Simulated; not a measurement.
# LiSc (built on the sites of a database entry of ScCu): phonon inputs changed

Aim: a phonon run on LiSc (built on the sites of a database entry of ScCu) at the usual settings, then tests of other inputs against it.

Calculated with an electronic-structure code; DFT PBEsol, scalar-relativistic, plane waves, PAW.

The structure was built from a prototype and need not be the compound's stable phase.

## Step 1: Set-up

The structure is cubic, space group Pm-3m (No. 221). The conventional cell has a = 3.451 Å, b = 3.451 Å, c = 3.451 Å, α = 90.00°, β = 90.00°, γ = 90.00°. Sc has 8 Li at 2.99 Å nearest. Li has 8 Sc at 2.99 Å nearest. Farther neighbours are not listed.

## Step 2: Modes at Γ

The cell comes from relaxations at this level that are not shown. The zone centre comes first: it holds the modes that light can see, as far as symmetry allows. No field response is asked, since the mesh shows no gap.

The input, input.yaml:

```yaml
crystal:
  lattice:
    - [3.4508347799, 0.0, 0.0]
    - [0.0, 3.4508347799, 0.0]
    - [0.0, 0.0, 3.4508347799]
  atoms:
    - { symbol: Sc, position: [0.5, 0.5, 0.5] }
    - { symbol: Li, position: [0.0, 0.0, 0.0] }
kpoints:
  mp_grid: { grid: [12, 12, 12] }
hamiltonian:
  xc: pbesol
scf:
  occupations: { method: methfessel_paxton, width: 0.15 }
output:
  eigenvalues: true
phonons:
  method: dfpt
```

Command:

```bash
> dft run input.yaml --threads 4 --pin off --max-ram 7168MiB --backend cpu --events-out ev --progress --plain --runs-dir out
```

Numbers of over 12 decimals in the logs are rounded to 6 here.

Output:

```text
Engine: dft, aarch64-unknown-linux-gnu
Pseudopotentials: kind: paw
Pseudopotential: Sc, paw, valence charge 11, recommended cutoff 420 eV (normal), Sc.paw
Pseudopotential: Li, paw, valence charge 3, recommended cutoff 420 eV (normal), Li.paw
Functional definition: PBEsol
  exchange = pbesol_x
  correlation = pbesol_c
Crystal: 2 atoms, lattice volume = 41.093 Å³
Basis set: ecut = 420 eV, 799 PW (Γ), exchange–correlation on 48×48×48 points (8 copies of the dense FFT grid, shifted against one another)
Bands: 11, of which v1, the nominal top of the filled ones, is band 7 counted from 1 (6 counted from 0)
Symmetry: 48 space group operations
k-points: 196 of 1728 (irreducible under 8 space group operations, time reversal used)
Non-local potential: Sc, projectors of the file, l = 0: 3, l = 1: 2, l = 2: 3, l = 3: 1
Non-local potential: Li, projectors of the file, l = 0: 3, l = 1: 2, l = 2: 1
PAW form: soft (Blöchl's): semilocal exchange-correlation on the pseudo side does not see the compensation charge
PAW frozen core: Sc, regenerated for the run's functional, and the local potential with it (the file was generated under x = pbe(κ = 0.804, μ = 0.219515), c = pbe(β = 0.066725))
PAW one-centre angular grid: Sc, 590 points (default); XC on 64 Gauss nodes
PAW one-centre angular grid: Li, 110 points (default); XC on 64 Gauss nodes
Initial density: superposition of atomic densities (neutral atoms: chi_scale 0, normalization atom), corrected by the library's trained network
Initial wavefunctions: pseudopotential atomic-orbital guess
Functional: x = pbesol(κ = 0.804, μ = 0.123457), c = pbesol(β = 0.046)
SCF iter   1: F=—  HF=-2313.906001 eV  |F-HF|=—  |Δ(HF+E_count)|=         —  Δρ=4.05e-3  dr2=7.17e-3  ethr=1.77e-3  ⟨swp⟩=4.0  Hψ=9934  notcnv=0
preconditioner: auto → none  [metal: Δε(μ)=0.005 eV  Ē_g=2.786 eV  σ=0.150 eV  W_gap=0.03  n_scr=6 (ndim 8)  ℏωp=11.6 eV  f_vac=0.000  D(μ)=3.03/eV (n_scr^D=32)  sad-step TF]
SCF iter   2: F=—  HF=-2313.903460 eV  |F-HF|=—  |Δ(HF+E_count)|=   2.54e-3  S|Δr|=    0.00e0  Δρ=1.46e-3  dr2=7.90e-4  ethr=5.12e-5  ⟨swp⟩=1.8  Hψ=4525  notcnv=0
SCF iter   3: F=—  HF=-2313.903190 eV  |F-HF|=—  |Δ(HF+E_count)|=   2.70e-4  S|Δr|=    0.00e0  Δρ=4.90e-4  dr2=1.04e-4  ethr=5.64e-6  ⟨swp⟩=2.1  Hψ=2449  notcnv=0
SCF iter   4: F=—  HF=-2313.903174 eV  |F-HF|=—  |Δ(HF+E_count)|=   1.62e-5  S|Δr|=    0.00e0  Δρ=1.30e-4  dr2=7.67e-6  ethr=7.46e-7  ⟨swp⟩=2.9  Hψ=3644  notcnv=0
SCF iter   5: F=—  HF=-2313.903174 eV  |F-HF|=—  |Δ(HF+E_count)|=   6.75e-7  S|Δr|=    0.00e0  Δρ=2.18e-5  dr2=1.79e-7  ethr=5.48e-8  ⟨swp⟩=2.5  Hψ=3147  notcnv=0
SCF iter   6: F=—  HF=-2313.903174 eV  |F-HF|=—  |Δ(HF+E_count)|=   6.44e-7  S|Δr|=    0.00e0  Δρ=1.63e-6  dr2=4.88e-10  ethr=1.28e-9  ⟨swp⟩=2.8  Hψ=3599  notcnv=0
SCF iter   7: F=-2313.903174 eV  HF=-2313.903174 eV  |F-HF|=2.73e-12  |Δ(HF+E_count)|=  4.72e-10  S|Δr|=    0.00e0  Δρ=1.65e-7  dr2=6.22e-12  ethr=1.00e-12  ⟨swp⟩=3.7  Hψ=9454  notcnv=0
SCF 1 converged in 7 iterations: F = -2313.903174 eV  dr2 = 6.22e-12
  greatest PAW one-centre occupation: 1.000 electrons in one spin orbital (limit 2), on the Li atom at site 1 (counted from 0), in its partial waves of l = 0
DFPT response loops at Γ: preconditioner auto → Kerker (q_TF=auto, 2.280 Å⁻¹) (partly filled bands, converged f_vac=0.000); β = 1.00, the filter's whole step (`scf.mixing.beta` (0.50) is not read by the response loops under this deck's `scf.mixing.preconditioner`; to damp them name `kerker` or `kerker_dos`, under which they read `scf.mixing.beta`, and type it under 1.00, their step now; both keys bind the ground state too); Broyden in place of MSR1
SCF converged after 7 iterations
Stability not checked: this state was not tested for a lower state beside it, because cold or Methfessel-Paxton smearing, or corrected tetrahedra, fill the levels in a way that the test cannot read (fill_not_monotonic; see scf.lower_state_search)
Free energy (F): -2313.903174 eV
Harris-Foulkes:  -2313.903174 eV  (|F-HF|=2.73e-12)
Internal energy: -2313.901359 eV  (E = F + TS)
E sigma→0 (E₀):  -2313.902720 eV
Entropy (-TS):   -0.001815 eV (-0.907 meV/atom)
Fermi energy:    6.120575 eV
--- Per-component energies (eV) ---
  E_band       = -278.357736
  E_kinetic    = 281.006156
  E_local      = -1061.583707  (includes V_loc(G=0)·N_el)
  E_nonlocal   = 51.379975
  E_hartree    = 359.373395
  E_xc         = -112.677303
  E_vxc        = -140.607150  (∫ρ·V_xc dr)
  E_paw        = -951.534418  (= ΣΔE_a)
  E_vpaw       = -127.299894  (= ΣTr[D̂ρ^β])
  E_aug_tail   = 0.000024  (compensation charges beyond the density's cutoff)
  E_ewald      = -879.994507
  E_core_change = 0.129025  (= ΣΔE_core)
  E_smearing   = -0.001815  (= −TS)
  E_closure    = -0.000000  (closes the sum)
  Σ components = -2313.903174   (vs F -2313.903174, Δ=0.00e0)
--- Band table (eV; the first three rows and the last of 196) ---
  k-point 0: bands = [... 3 lower, -22.2367, -22.2367, 1.5418, 6.1072, 6.1072, 8.7186, 8.7186, 8.7186]
  k-point 1: bands = [... 3 lower, -22.2360, -22.2360, 1.6271, 6.1087, 6.1356, 8.6074, 8.6074, 8.7252]
  k-point 2: bands = [... 3 lower, -22.2340, -22.2340, 1.8758, 6.0884, 6.2150, 8.3424, 8.3424, 8.7434]
  k-point 195: bands = [... 3 lower, -22.3314, -22.3314, 5.3863, 5.3863, 5.3863, 9.4050, 9.4050, 10.5309]
--- Phonons (Γ-DFPT): 2 representative perturbations + reference, on 196 of 1728 k-points (Σ response iterations 6) ---
  k mesh reduced under 8 symmetry operations, with k and −k counted as one. Each operation leaves every solved perturbation unchanged. A smaller set is not used because it would not reduce the number of displacements times k-points to solve
  ASR residual: 1.493e-4 → 0.000e0 eV/Å²; symmetrization residual: 1.621e-7 eV/Å²
  ASR residual per site (eV/Å²): 1.49e-4 4.69e-6
  Γ frequencies (cm⁻¹): 0.00 0.00 0.00 365.89 365.89 365.89
  non-analytic LO–TO correction: not included (Born effective charges unavailable; polar crystals: no LO–TO splitting at Γ)
```

Run time: 6.4 s. Hardware: 4 threads of Arm Neoverse V2, shared host; peak memory 0.57 GiB; 22 s of CPU time.

Numbers from this step:

| Quantity | Value |
| --- | --- |
| volume per atom | 20.55 Å³ |
| gap on the k-mesh | 0 eV |
| sum-rule residual before enforcement | 1.49e-4 eV/Å² |
| point group | m-3m |
| highest optical mode at the zone centre (no LO-TO term) | 365.9 cm⁻¹ |
| lowest optical zone-centre mode | 365.9 cm⁻¹ |

Patterns of degenerate modes are one choice out of their space. The modes at Γ (shares of kinetic energy by element, %):

```
mode  frequency (cm⁻¹)  symmetry  Sc %  Li %
   1               0.0  acoustic    87    13
   2               0.0  acoustic    87    13
   3               0.0  acoustic    87    13
   4             365.9       T1u    13    87
   5             365.9       T1u    13    87
   6             365.9       T1u    13    87
```

Displacements in mode 5 (365.9 cm⁻¹), the largest set to 1:
```
Sc1  0.00 -0.15  0.00
Li2  0.00  1.00  0.00
```

Before it was imposed, the acoustic sum rule was missed by 1.5e-4 eV/Å². Small misses are needed for a sound result but don't prove that mesh and cutoff are converged. The lowest optical mode is real, 366 cm⁻¹.

## Step 3: Phonons on a q mesh

Stability and thermal properties need the whole zone. Linear response on a 4×4×4 q mesh gives force constants as far as a supercell of that size would.

input.yaml: that of step 2 with these lines changed.

```diff
@@ -18 +18,8 @@
   method: dfpt
+  qmesh: [4, 4, 4]
+  temperatures: { t_max: 1000, t_step: 50 }
+  qpath:
+    path:
+      - [[0.0, 0.0, 0.0], [0.0, 0.5, 0.0], [0.5, 0.5, 0.0], [0.0, 0.0, 0.0], [0.5, 0.5, 0.5], [0.0, 0.5, 0.0]]
+      - [[0.5, 0.5, 0.5], [0.5, 0.5, 0.0]]
+    npoints: 10
```

Output:

```text
[...]
Crystal: 2 atoms, lattice volume = 41.093 Å³
Basis set: ecut = 420 eV, 799 PW (Γ), exchange–correlation on 48×48×48 points (8 copies of the dense FFT grid, shifted against one another)
Bands: 11, of which v1, the nominal top of the filled ones, is band 7 counted from 1 (6 counted from 0)
Symmetry: 48 space group operations
k-points: 84 of 1728
[...]
SCF iter   1: F=—  HF=-2313.906020 eV  |F-HF|=—  |Δ(HF+E_count)|=         —  Δρ=4.06e-3  dr2=7.18e-3  ethr=1.77e-3  ⟨swp⟩=4.0  Hψ=4268  notcnv=0
[...]
SCF iter   7: F=-2313.903174 eV  HF=-2313.903174 eV  |F-HF|=3.18e-12  |Δ(HF+E_count)|=  4.72e-10  S|Δr|=    0.00e0  Δρ=1.74e-7  dr2=7.18e-12  ethr=1.00e-12  ⟨swp⟩=3.7  Hψ=4068  notcnv=0
SCF 1 converged in 7 iterations: F = -2313.903174 eV  dr2 = 7.18e-12
[...]
iter 1 solved again at ethr=2.62e-9 eV; its pass at ethr=3.10e-3 eV (dr2=3.67e-7 eV) is discarded
[...]
SCF iter   2: F=-2313.903174 eV  HF=-2313.903174 eV  |F-HF|=9.09e-13  |Δ(HF+E_count)|=  1.65e-10  S|Δr|=    0.00e0  Δρ=8.11e-8  dr2=2.41e-12  ethr=1.00e-12  ⟨swp⟩=3.4  Hψ=2769  notcnv=0
SCF 2 converged in 2 iterations: F = -2313.903174 eV  dr2 = 2.41e-12
phonons: the bands overlap, so this run is a metal and interpolates without the dipole-dipole term. If the crystal is really an insulator or semiconductor, its LO-TO splitting is missing
NSCF: frozen V_eff on 84 k-points
[...]
DFPT response loops at q = (0, 0, 0) (fractional): preconditioner auto → Kerker (q_TF=auto, 2.280 Å⁻¹) (partly filled bands, converged f_vac=0.000); β = 1.00, the filter's whole step (`scf.mixing.beta` (0.50) is not read by the response loops under this deck's `scf.mixing.preconditioner`; to damp them name `kerker` or `kerker_dos`, under which they read `scf.mixing.beta`, and type it under 1.00, their step now; both keys bind the ground state too); Broyden in place of MSR1
[...]
SCF converged after 7 iterations
[...]
Free energy (F): -2313.903174 eV
[...]
Internal energy: -2313.901359 eV  (E = F + TS)
E sigma→0 (E₀):  -2313.902720 eV
Entropy (-TS):   -0.001815 eV (-0.907 meV/atom)
Fermi energy:    6.120575 eV
[...]
--- Band table (eV; the first three rows and the last of 84) ---
  k-point 0: bands = [... 3 lower, -22.2367, -22.2367, 1.5418, 6.1072, 6.1072, 8.7186, 8.7186, 8.7186]
  k-point 1: bands = [... 3 lower, -22.2360, -22.2360, 1.6271, 6.1087, 6.1356, 8.6074, 8.6074, 8.7252]
  k-point 2: bands = [... 3 lower, -22.2340, -22.2340, 1.8758, 6.0884, 6.2150, 8.3424, 8.3424, 8.7434]
  k-point 83: bands = [... 3 lower, -22.3314, -22.3314, 5.3863, 5.3863, 5.3863, 9.4050, 9.4050, 10.5309]
--- Phonons (Γ-DFPT): 2 representative perturbations + reference (Σ response iterations 6) ---
  ASR residual: 1.632e-4 → 0.000e0 eV/Å²; symmetrization residual: 3.356e-7 eV/Å²
  ASR residual per site (eV/Å²): 1.63e-4 5.32e-6
  Γ frequencies (cm⁻¹): 0.00 0.00 0.00 365.89 365.89 365.89
--- Phonons (arbitrary-q DFPT): 10 irreducible q on the 4×4×4 mesh ---
  q = [0.0000, 0.0000, 0.0000] (star 1, of the zone-centre solve; hermiticity 2.27e-7, symmetrization 1.35e-12): -0.00 0.00 0.00 365.89 365.89 365.89
  q = [0.0000, 0.0000, 0.2500] (star 6, 4 solved perturbations in 1848 linear systems a pass and spin channel, the states on 588 of 1728 k-point pairs; hermiticity 1.00e-7, symmetrization 1.54e-12): 85.77 85.77 101.59 347.68 358.46 358.46
[...]
q = [0.0000, 0.2500, -0.5000] (star 12, 6 solved perturbations on 588 of 1728 k-point pairs; hermiticity 4.70e-7, symmetrization 4.59e-8): 102.38 103.06 108.42 318.76 329.40 358.38
[...]
sum rule: each row above includes the acoustic sum rule's correction from the zone centre's row sums; it moved no ω² by more than (0.99 cm⁻¹)²
  mesh force constants: q→R imaginary residual 2.10e-18; ASR residual 1.632e-4 → 0.000e0 eV/Å²; symmetrization residual 1.332e-15 eV/Å²
  interpolated dispersion: 62 rows × 6 modes
  density of states and harmonic sums: on the 20×20×20 q-mesh, interpolated from the force constants of a 4×4×4 supercell (no non-analytic term)
  largest difference from the sums on the solved wave vectors: F 1.29e-2 eV, S 1.69e-5 and C_V 4.03e-6 eV/K
  zero-point energy: 0.082991 eV/cell   skipped modes (ω ≤ 0): 3   left out of the sums: 6.25e-5 of the cell's modes: C_V's classical limit lies that fraction below 3 k_B per atom; for a crystal, a wire or a layer, F and S can be off by more, and a phonons.interpolated_qmesh denser along its periods is the remedy for the sampling
```

The job ended after 2.9 min (4 threads; peak memory 1.4 GiB).

Numbers from this step:

```yaml
sum_rule_residual_before_enforcement: 1.63e-4 eV/Å²
lowest_frequency_on_the_path: 0 cm⁻¹
highest_frequency_on_the_path_or_at_a_solved_wavevector: 368.2 cm⁻¹
mean_frequency: 223.1 cm⁻¹
debye_temperature_second_moment: 465 K
logarithmic_mean_frequency: 190 cm⁻¹
lowest_mode_on_the_q_mesh_acoustic_modes_at_gamma_apart: 67.7 cm⁻¹
zero_point_energy_per_atom: 41.5 meV
heat_capacity_at_300_k: 22.26 J/(mol atoms K)
vibrational_entropy_at_300_k: 28.69 J/(mol atoms K)
edges_of_the_widest_gap_between_branches_on_path_and_mesh: 185.7, 296 cm⁻¹
```

Frequencies (cm⁻¹) solved at each irreducible wavevector; negative means imaginary. Frequencies by wavevector, by row:

```
q in reciprocal lattice units  star  mode 1  mode 2  mode 3  mode 4  mode 5  mode 6
                        0 0 0     1       0       0       0   365.9   365.9   365.9
                     0 0 0.25     6    85.8    85.8   101.6   347.7   358.5   358.5
                     0 0 -0.5     3     113     126     126   312.4   348.2   348.2
                  0 0.25 0.25    12    67.7    98.7   134.1   336.7   341.6   358.3
                  0 0.25 -0.5    12   102.4   103.1   108.4   318.8   329.4   358.4
                  0 -0.5 -0.5     3    88.9    88.9    93.6   308.1   308.1   368.2
               0.25 0.25 0.25     8     112   118.2   118.2   332.8   332.8   344.5
               0.25 0.25 -0.5    12    93.1   125.3   154.6   309.4   326.6   340.2
               0.25 -0.5 -0.5     6   143.4   143.8   143.8   299.8   299.8   336.6
               -0.5 -0.5 -0.5     1   185.7   185.7   185.7     296     296     296
```

Symmetry leaves 10 wavevectors to solve. The lowest mode among them, the acoustic zeros apart, lies at q = (0, 0.25, 0.25) and is real, 67.7 cm⁻¹.

## Step 4: Test: field response on

The change under test: field response on. The response to a static field needs a gap. Against the base run the input also has no q mesh and a cap on SCF iterations.

input.yaml, the sections that differ from step 3:

```yaml
scf:
  occupations: { method: methfessel_paxton, width: 0.15 }
  max_iter: 90
phonons:
  method: dfpt
  dielectric: true
  rigid_motions: translations
# crystal, kpoints, hamiltonian, output: as in step 3
```

Output:

```text
Engine: dft, aarch64-unknown-linux-gnu
Pseudopotentials: kind: paw
Pseudopotential: Sc, paw, valence charge 11, recommended cutoff 420 eV (normal), Sc.paw
Pseudopotential: Li, paw, valence charge 3, recommended cutoff 420 eV (normal), Li.paw
Functional definition: PBEsol
  exchange = pbesol_x
  correlation = pbesol_c
Crystal: 2 atoms, lattice volume = 41.093 Å³
Basis set: ecut = 420 eV, 799 PW (Γ), exchange–correlation on 48×48×48 points (8 copies of the dense FFT grid, shifted against one another)
Bands: 11, of which v1, the nominal top of the filled ones, is band 7 counted from 1 (6 counted from 0)
Symmetry: 48 space group operations
k-points: 196 of 1728 (irreducible under 8 space group operations, time reversal used)
Non-local potential: Sc, projectors of the file, l = 0: 3, l = 1: 2, l = 2: 3, l = 3: 1
Non-local potential: Li, projectors of the file, l = 0: 3, l = 1: 2, l = 2: 1
PAW form: soft (Blöchl's): semilocal exchange-correlation on the pseudo side does not see the compensation charge
PAW frozen core: Sc, regenerated for the run's functional, and the local potential with it (the file was generated under x = pbe(κ = 0.804, μ = 0.219515), c = pbe(β = 0.066725))
PAW one-centre angular grid: Sc, 590 points (default); XC on 64 Gauss nodes
PAW one-centre angular grid: Li, 110 points (default); XC on 64 Gauss nodes
Initial density: superposition of atomic densities (neutral atoms: chi_scale 0, normalization atom), corrected by the library's trained network
Initial wavefunctions: pseudopotential atomic-orbital guess
Functional: x = pbesol(κ = 0.804, μ = 0.123457), c = pbesol(β = 0.046)
SCF iter   1: F=—  HF=-2313.906001 eV  |F-HF|=—  |Δ(HF+E_count)|=         —  Δρ=4.05e-3  dr2=7.17e-3  ethr=1.77e-3  ⟨swp⟩=4.0  Hψ=9934  notcnv=0
preconditioner: auto → none  [metal: Δε(μ)=0.005 eV  Ē_g=2.786 eV  σ=0.150 eV  W_gap=0.03  n_scr=6 (ndim 8)  ℏωp=11.6 eV  f_vac=0.000  D(μ)=3.03/eV (n_scr^D=32)  sad-step TF]
SCF iter   2: F=—  HF=-2313.903460 eV  |F-HF|=—  |Δ(HF+E_count)|=   2.54e-3  S|Δr|=    0.00e0  Δρ=1.46e-3  dr2=7.90e-4  ethr=5.12e-5  ⟨swp⟩=1.8  Hψ=4525  notcnv=0
SCF iter   3: F=—  HF=-2313.903190 eV  |F-HF|=—  |Δ(HF+E_count)|=   2.70e-4  S|Δr|=    0.00e0  Δρ=4.90e-4  dr2=1.04e-4  ethr=5.64e-6  ⟨swp⟩=2.1  Hψ=2449  notcnv=0
SCF iter   4: F=—  HF=-2313.903174 eV  |F-HF|=—  |Δ(HF+E_count)|=   1.62e-5  S|Δr|=    0.00e0  Δρ=1.30e-4  dr2=7.67e-6  ethr=7.46e-7  ⟨swp⟩=2.9  Hψ=3644  notcnv=0
SCF iter   5: F=—  HF=-2313.903174 eV  |F-HF|=—  |Δ(HF+E_count)|=   6.75e-7  S|Δr|=    0.00e0  Δρ=2.18e-5  dr2=1.79e-7  ethr=5.48e-8  ⟨swp⟩=2.5  Hψ=3147  notcnv=0
SCF iter   6: F=—  HF=-2313.903174 eV  |F-HF|=—  |Δ(HF+E_count)|=   6.44e-7  S|Δr|=    0.00e0  Δρ=1.63e-6  dr2=4.88e-10  ethr=1.28e-9  ⟨swp⟩=2.8  Hψ=3599  notcnv=0
SCF iter   7: F=-2313.903174 eV  HF=-2313.903174 eV  |F-HF|=1.36e-12  |Δ(HF+E_count)|=  4.72e-10  S|Δr|=    0.00e0  Δρ=1.65e-7  dr2=6.22e-12  ethr=1.00e-12  ⟨swp⟩=5.0  Hψ=7927  notcnv=0
SCF 1 converged in 7 iterations: F = -2313.903174 eV  dr2 = 6.22e-12
[...]
Step failed. What follows is not a result of the run: it is the report of the last solve that finished, which converged after 7 SCF iterations.
Free energy (F): -2313.903174 eV
Harris-Foulkes:  -2313.903174 eV  (|F-HF|=1.36e-12)
Internal energy: -2313.901359 eV  (E = F + TS)
E sigma→0 (E₀):  -2313.902720 eV
Entropy (-TS):   -0.001815 eV (-0.907 meV/atom)
Fermi energy:    6.120575 eV
--- Per-component energies (eV) ---
  E_band       = -278.357736
  E_kinetic    = 281.006156
  E_local      = -1061.583707  (includes V_loc(G=0)·N_el)
  E_nonlocal   = 51.379975
  E_hartree    = 359.373395
  E_xc         = -112.677303
  E_vxc        = -140.607150  (∫ρ·V_xc dr)
  E_paw        = -951.534418  (= ΣΔE_a)
  E_vpaw       = -127.299894  (= ΣTr[D̂ρ^β])
  E_aug_tail   = 0.000024  (compensation charges beyond the density's cutoff)
  E_ewald      = -879.994507
  E_core_change = 0.129025  (= ΣΔE_core)
  E_smearing   = -0.001815  (= −TS)
  E_closure    = -0.000000  (closes the sum)
  Σ components = -2313.903174   (vs F -2313.903174, Δ=0.00e0)
--- Band table (eV; the first three rows and the last of 196) ---
  k-point 0: bands = [... 3 lower, -22.2367, -22.2367, 1.5418, 6.1072, 6.1072, 8.7186, 8.7186, 8.7186]
  k-point 1: bands = [... 3 lower, -22.2360, -22.2360, 1.6271, 6.1087, 6.1356, 8.6074, 8.6074, 8.7252]
  k-point 2: bands = [... 3 lower, -22.2340, -22.2340, 1.8758, 6.0884, 6.2150, 8.3424, 8.3424, 8.7434]
  k-point 195: bands = [... 3 lower, -22.3314, -22.3314, 5.3863, 5.3863, 5.3863, 9.4050, 9.4050, 10.5309]
End of that report.
Error: Γ-DFPT ε∞ and Z* are undefined for a ground state with partly filled bands, as here, since free carriers in a crystal screen a static homogeneous field. In a gapped crystal the cause is smearing tails, as with the default Fermi–Dirac width of 0.1 eV at gaps under some 2 eV. If the crystal has a gap, set `scf.occupations.method: fixed`, or, in a phonon run without `phonons.dynamical_quadrupoles`, leave `phonons [...]
```

It took 1.6 s on 4 threads; peak memory 0.37 GiB.

The run ended with an error after its SCF cycle had converged; no result of it is taken.

The fault put into the input: a field response asked of a metal.

(Part 1 of 2 ends here.)

[Logs are printed without paths, hosts, clocks, repeated set-up lines and the standing remarks that a program may print on its own settings, such as how far it seeks lower states.]

[Hosts, paths, dates, database ids (printed as entryN), source tags and the programs' standing remarks are cut or masked in the printed files.]
